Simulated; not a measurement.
# From PBEsol to G0W0: AsP (buckled honeycomb monolayer), part 2 of 2

Wanted: the fundamental gap of AsP (buckled honeycomb monolayer) with a many-body correction, and what it costs.

PBEsol, then G0W0 on it, plane waves, PAW. Known limits of the many-body steps: not at the basis limit; coarse mesh for a sheet; no spin-orbit coupling.

So far. Step 3 (The PBEsol band structure): The gap is indirect, with the least direct gap 0.47 eV higher.

## (4) One-shot GW

Now the one-shot GW correction: screening in the RPA, then the self-energy of the levels asked for. This step takes PAW set soft_1 files.

This step: G0W0 on PBEsol, plane waves, PAW; PAW set soft_1.

Contents of input.yaml:

```yaml
crystal:
  lattice:
    - [3.4011980971, 0.0, 0.0]
    - [-1.7005990485, 2.9455239554, 0.0]
    - [0.0, 0.0, 25.8]
  atoms:
    - { symbol: P, position: [0.3333333333, 0.6666666667, 0.4744223159] }
    - { symbol: As, position: [0.6666666667, 0.3333333333, 0.5255776841] }
  periodic: [true, true, false]
kpoints:
  mp_grid: { grid: [6, 6, 1] }
hamiltonian:
  xc: pbesol
  pseudopotentials: { kind: paw, paw: { folder: soft_1 }, xc_functional: pbe }
scf:
  occupations: { method: fixed }
  convergence: { dr2_threshold: 1.0e-10 }
gw:
  n_empty_bands: 501
  ecut_chi: 90.0
  qp_bands: [v2, c2]
  qp_kpoints: band_edges
  screening: { model: contour_deformation }
```

Command:

```console
> dft run input.yaml --threads 4 --pin off --max-ram 17510MiB --backend cpu --events-out ev --progress --plain --runs-dir out
```

Numbers of over 12 decimals in the logs are rounded to 6 here.

Output:

```text
[...]
Crystal: 2 atoms, lattice volume = 258.472 Å³
Basis set: ecut = 420 eV, 5091 PW (Γ)
Bands: 14, of which v1, the nominal top of the filled ones, is band 10 counted from 1 (9 counted from 0)
Symmetry: 6 space group operations
[...]
k-points: 7 of 36 (time reversal used)
[...]
SCF iter  12: F=-5552.786890 eV  HF=-5552.786890 eV  |F-HF|=2.27e-11  |Δ(HF+E_count)|=  5.37e-11  Δρ=3.11e-8  dr2=2.22e-11  ethr=1.00e-12  ⟨swp⟩=12.6  Hψ=680  notcnv=0
SCF 1 converged in 12 iterations: F = -5552.786890 eV  dr2 = 2.22e-11
[...]
G₀W₀ screening: q 1/7
[... further progress lines ...]
SCF converged after 12 iterations
Free energy (F): -5552.786890 eV
[...]
Internal energy: -5552.786890 eV  (E = F + TS)
E sigma→0 (E₀):  -5552.786890 eV
Fermi energy:    -5.702787 eV
[...]
--- Band table (eV; the first three rows and the last of 7) ---
  k-point 0: bands = [... 6 lower, -12.5692, -6.3483, -5.7028, -5.7028, -2.8130, -1.9221, -1.9221, -0.6891]
  k-point 1: bands = [... 6 lower, -12.4099, -8.1658, -6.4625, -6.1364, -3.1226, -1.1341 (-1.1341°), -0.8380, -0.1150]
  k-point 2: bands = [... 6 lower, -13.1472, -9.7482, -7.4391, -6.3118, -4.0253, -1.7660, -0.6995, 0.9998]
  k-point 6: bands = [... 6 lower, -15.2553, -10.7404, -7.7266, -7.6505, -3.7905, -0.7656, -0.6282, 2.5368]
  ° read free of the cell's end (the report's vacuum.weakly_bound_levels)
--- G₀W₀: contour deformation, 6 samples at zero and on the imaginary axis and 2 off it, 36 q-points, 501 empty bands' worth ---
  eigenvalues of the whole cell's RPA ε∞ on this k-mesh (on a slab, of 1 + 4πα/V) = 1.1409, 3.4809, 3.4809; static W/v taken at q = 0 is 0.510652
  gw.qp_kpoints: band_edges: 7 of 7 stored k-points solved, in 1 pass; an edge of the gap read off the rows below is read off those points alone
    ik  band        ε_KS         Σx   Σc(E_QP)       V_xc       Z   E_QP_lin       E_QP  E_QP is
     0     9     -5.7028   -16.5820     0.8662   -15.1834  0.7383    -6.2412    -6.2352  root
     0    10     -5.7028   -16.5820     0.8662   -15.1834  0.7383    -6.2412    -6.2352  root
     0    11     -2.8130    -9.8279    -4.0180   -14.5615  0.7476    -2.0836    -2.0975  root
     0    12     -1.9221    -9.3387    -4.2236   -14.2018  0.7129    -1.2726    -1.2827  root
     1     9     -6.4625   -16.4303     1.1078   -14.7706  0.7322    -7.0221    -7.0144  root
     1    10     -6.1364   -14.1416     1.4100   -11.9859  0.7205    -6.9001    -6.8821  root
     1    11     -3.1226    -9.0609    -3.7562   -13.4235  0.7380    -2.5053    -2.5161  root
     1    12     -1.1341    -9.4624    -4.5383   -14.6310  0.6970    -0.4938    -0.5039  root
     2     9     -7.4391   -16.5610     1.5402   -14.4357  0.7214    -8.0369    -8.0243  root
     2    10     -6.3118   -15.4330     1.3591   -13.4095  0.7174    -6.9898    -6.9762  root
     2    11     -4.0253    -8.2383    -3.3517   -12.0939  0.7496    -3.5157    -3.5213  root
     2    12     -1.7660    -6.7429    -4.0406   -11.2725  0.7317    -1.2662    -1.2770  root
     3     9     -7.8086   -16.6408     1.7047   -14.3359  0.7164    -8.4187    -8.4088  root
     3    10     -7.3118   -15.1891     1.6905   -12.8579  0.6984    -7.9737    -7.9525  root
     3    11     -3.7577    -8.3135    -3.6405   -12.4985  0.7484    -3.2061    -3.2132  root
     3    12     -2.4799    -7.3158    -3.5649   -11.3244  0.7295    -2.0356    -2.0363  root
     4     9     -8.2632   -15.9985     1.6927   -13.7386  0.7202    -8.8475    -8.8303  root
     4    10     -6.0052   -15.0486     1.3250   -13.0223  0.7217    -6.7206    -6.7065  root
     4    11     -2.6445    -8.3044    -3.6309   -12.4542  0.7311    -2.1229    -2.1257  root
     4    12     -1.8219    -8.6552    -4.1855   -13.4391  0.7130    -1.2129    -1.2234  root
     5     9     -8.7230   -15.9455     2.3191   -13.0082  0.6816    -9.3511    -9.3412  root
     5    10     -6.8185   -15.6671     1.5507   -13.4643  0.7103    -7.4871    -7.4705  root
     5    11     -2.9449    -7.7403    -3.5601   -11.7921  0.7355    -2.4454    -2.4533  root
     5    12     -1.9046    -7.8483    -4.0274   -12.4081  0.7267    -1.3601    -1.3723  root
     6     9     -7.7266   -16.0877     1.8849   -13.5692  0.7006    -8.3806    -8.3602  root
     6    10     -7.6505   -15.9848     2.0688   -13.2729  0.6828    -8.3089    -8.2936  root
     6    11     -3.7905    -7.4135    -3.3764   -11.2859  0.7439    -3.2888    -3.2945  root
     6    12     -0.7656    -7.2631    -4.2779   -12.0243  0.7250    -0.2699    -0.2823  root
```

The job ended after 3.4 min (4 threads of Arm Neoverse V1, shared host; peak memory 4.3 GiB; 13 min of CPU time).

Numbers from this step:

```yaml
bands_summed: 511
plane_waves_in_the_screening_matrix: 513
q_points_in_the_mesh: 36
g0w0_gap_on_the_mesh: 2.714 eV
k_of_the_valence_top: 0, 0, 0
k_of_the_conduction_bottom: 0, 0.3333, 0
starting_gap_on_the_mesh: 1.678 eV
z_at_the_valence_top: 0.7383
z_at_the_conduction_bottom: 0.7496
least_direct_g0w0_gap_on_the_computed_points: 3.455 eV
```

The gap on the mesh goes from 1.68 eV to 2.71 eV, a correction of +1.04 eV. Between the two edge states, bare exchange in place of the xc potential would open the gap by 5.25 eV, and correlation takes back 4.22 eV.

Limits: finite bands, cutoff and mesh; coarse mesh for a sheet; no spin-orbit coupling. v1 is the top filled band, c1 the lowest empty one. The levels before and after the correction (eV, zero at the valence-band top of each column):

```csv
,conduction bottom,valence top
Kohn-Sham,1.68,0.00
G0W0,2.71,0.00
```

```csv
,level,occupation,energy (eV)
Kohn-Sham,Γ v2-v1,2,0.000
Kohn-Sham,Γ c1,0,2.890
Kohn-Sham,Γ c2,0,3.781
Kohn-Sham,(0 0.333 0) v2,2,-1.736
Kohn-Sham,(0 0.333 0) v1,2,-0.609
Kohn-Sham,(0 0.333 0) c1,0,1.678
Kohn-Sham,(0 0.333 0) c2,0,3.937
G0W0,Γ v2-v1,2,0.000
G0W0,Γ c1,0,4.138
G0W0,Γ c2,0,4.952
G0W0,(0 0.333 0) v2,2,-1.789
G0W0,(0 0.333 0) v1,2,-0.741
G0W0,(0 0.333 0) c1,0,2.714
G0W0,(0 0.333 0) c2,0,4.958
```

How the two edges are built up, in eV (the quasiparticle level is the starting level plus Σx plus Σc less Vxc):

```csv
run,edge,start,Σx,Σc,Vxc,Z,QP
G0W0,valence top,-5.70,-16.58,0.87,-15.18,0.74,-6.24
G0W0,conduction bottom,-4.03,-8.24,-3.35,-12.09,0.75,-3.52
```

## (5) What spin-orbit coupling does to the gap

The many-body steps leave out spin-orbit coupling, so its effect is taken from a two-component run, with twice the bands.

This step: DFT, PBEsol with spin-orbit coupling, plane waves, PAW; PAW set soft_1.

Contents of input.yaml:

```yaml
crystal:
  lattice:
    - [3.4011980971, 0.0, 0.0]
    - [-1.7005990485, 2.9455239554, 0.0]
    - [0.0, 0.0, 25.8]
  atoms:
    - { symbol: P, position: [0.3333333333, 0.6666666667, 0.4744223159] }
    - { symbol: As, position: [0.6666666667, 0.3333333333, 0.5255776841] }
  periodic: [true, true, false]
kpoints:
  mp_grid: { grid: [9, 9, 1] }
  band_path:
    path:
      - [0, 0, 0]
      - [0.5, 0, 0]
      - [0.3333333333333, 0.3333333333333, 0]
      - [0, 0, 0]
    npoints: 10
hamiltonian:
  xc: pbesol
  pseudopotentials: { kind: paw_fr, paw: { folder: soft_1 }, xc_functional: pbe }
scf:
  occupations: { method: fixed }
  n_extra_bands: 8
magnetization:
  noncollinear: true
  spin_orbit: true
output:
  eigenvalues: true
  forces: true
  stress: true
  write_density: true
  write_potential: true
  elf: true
  volumetric_format: npy
```

Output:

```text
[...]
non-collinear run that drives no moment, with spin-orbit: no starting moment large enough to seed its density (crystal.atoms[].spin), no starting occupations that ask for one, no magnetisation constraint and no magnetic field, so the semilocal B_xc is pinned to zero
Crystal: 2 atoms, lattice volume = 258.472 Å³
Basis set: ecut = 420 eV, 5091 PW (Γ), exchange–correlation on 48×48×360 points (8 copies of the dense FFT grid, shifted against one another)
Bands: 28, of which v1, the nominal top of the filled ones, is band 20 counted from 1 (19 counted from 0)
Symmetry: 6 space group operations + 6 with time reversal
[...]
k-points: 12 of 81 (time reversal used)
Projection manifold: j_resolved (fully-relativistic pseudo-atomic orbitals)
[...]
SCF iter  10: F=-5552.935067 eV  HF=-5552.935067 eV  |F-HF|=8.23e-9  |Δ(HF+E_count)|=   2.17e-8  Δρ=7.73e-7  dr2=8.99e-9  dr2_m=0.00e0 (ungated)  ethr=5.00e-10  |M|=0.00e0 ∫|m|=0.00e0 μB  |m|>n=0.0e0 m-floor=0.0e0 τ_xc=0.0e0  ⟨swp⟩=11.2  Hψ=2142  notcnv=0
SCF 1 converged in 10 iterations: F = -5552.935067 eV  dr2 = 8.99e-9
[...]
SCF converged after 10 iterations
Magnetization: |M| = 0.0000 μB,  M = (+0.0000, +0.0000, +0.0000) μB
Absolute magnetization: 0.0000 μB (∫|m|)
  site 0: m = (+0.0000, +0.0000, +0.0000) μB, |m| = 0.0000 μB  (R = 0.98 Å)
  site 1: m = (+0.0000, +0.0000, +0.0000) μB, |m| = 0.0000 μB  (R = 0.98 Å)
Free energy (F): -5552.935067 eV
[...]
Internal energy: -5552.935067 eV  (E = F + TS)
E sigma→0 (E₀):  -5552.935067 eV
Fermi energy:    -5.647749 eV
[...]
--- Forces (eV/Å), atoms counted from 1 ---
  atom   1  P      0.00000000     0.00000000     0.00089651
  atom   2  As    -0.00000000    -0.00000000    -0.00090496
  max |Σ_I F_I| component: 8.45e-6 eV/Å
--- 2D stress c σ (N/m, compression-positive) ---
        0.015410      -0.000000       0.000000
        0.000000       0.015410       0.000000
        0.000000       0.000000       0.000000
  P = ½ c Tr σ = 0.0154 N/m
--- Band table (eV; the first three rows and the last of 12) ---
  k-point 0: bands = [... 16 lower, -5.7812, -5.7812, -5.6477, -5.6477, -2.8290, -2.8290, -2.0084 (-2.0084°), -2.0084 (-2.0084°), ... 4 higher]
  k-point 1: bands = [... 16 lower, -6.2779, -6.2637, -6.0949, -6.0944, -2.6773, -2.6600, -1.5491 (-1.5491°), -1.4995 (-1.4995°), ... 4 higher]
  k-point 2: bands = [... 16 lower, -6.8541, -6.8481, -6.0713, -6.0419, -3.6201, -3.5925, -0.9301 (-0.9301°), -0.8812 (-0.8811°), ... 4 higher]
  k-point 11: bands = [... 16 lower, -7.7719, -7.7317, -7.6676, -7.6342, -3.8310, -3.7743, -0.8254, -0.7404, ... 4 higher]
  ° read free of the cell's end (the report's vacuum.weakly_bound_levels)
```

Wall time 16 s (4 threads); peak memory 0.99 GiB.

This step gave:

| Property | Result |
| --- | --- |
| filled bands | 20 |
| gap | 1.588 eV |
| valence top at | Γ |
| conduction bottom at | k = (0.000, 0.333, 0.000) |
| least direct gap | 2.101 eV |
| cell height | 25.80 Å |
| thickness between outer atoms | 1.320 Å |
| ionisation potential (top face) | 5.414 eV |
| electron affinity (top face) | 3.826 eV |

The gap stands −0.09 eV against PBEsol.

With spin-orbit coupling the PBEsol gap goes from 1.678 eV to 1.588 eV, a change of −0.089 eV, read at the same corners and edge points and on the mesh. Added to the G0W0 gap, 2.714 eV, it gives 2.624 eV.

## (6) Summary of results

* PBEsol gap: 1.68 eV, indirect
* G0W0 gap on the mesh: 2.71 eV, from k = Γ to k = (0.000, 0.333, 0.000)
* with the spin-orbit change: 2.62 eV
* GW settings: 6×6×1 mesh, 501 empty bands, screening to 90 eV, PAW set soft_1 files
* known limits: not at the basis limit; coarse mesh for a sheet

The correction moves the gap on the mesh from 1.68 eV to 2.71 eV (+1.04 eV): the valence edge shifts by −0.53 eV and the conduction edge by +0.50 eV on the run's own scale; in a sheet such absolute shifts are far from their band limit. Z is 0.74 and 0.75 at the edges, as usual for well-defined quasiparticles. The GW step took 3.4 min, about 94 times the 2.2 s of the PBEsol step. The run is at finite bands, cutoff and mesh; with a second rung (511 bands and 90 eV gave 2.71 eV, 930 bands and 135 eV 2.78 eV), a line in one over the bands estimates the limit at 2.85 eV on this mesh. The mesh in the plane is coarse for a sheet; gap and any exciton binding can still move on denser ones.

[Paths, hosts, dates, memory and timing lines, banners, echoed tables and standing remarks are left out of the program output.]

[Logs are printed without paths, hosts, clocks, repeated set-up lines and the standing remarks that a program may print on its own settings, such as how far it seeks lower states.]

[Runs of the session that timed out or met a known fault of the program may be left out.]

[Cells called generated may have been cut or substituted from an entry of the Crystallography Open Database or the Materials Project.]

[Hosts, paths, dates, database ids (printed as entryN), source tags and the programs' standing remarks are cut or masked in the printed files.]
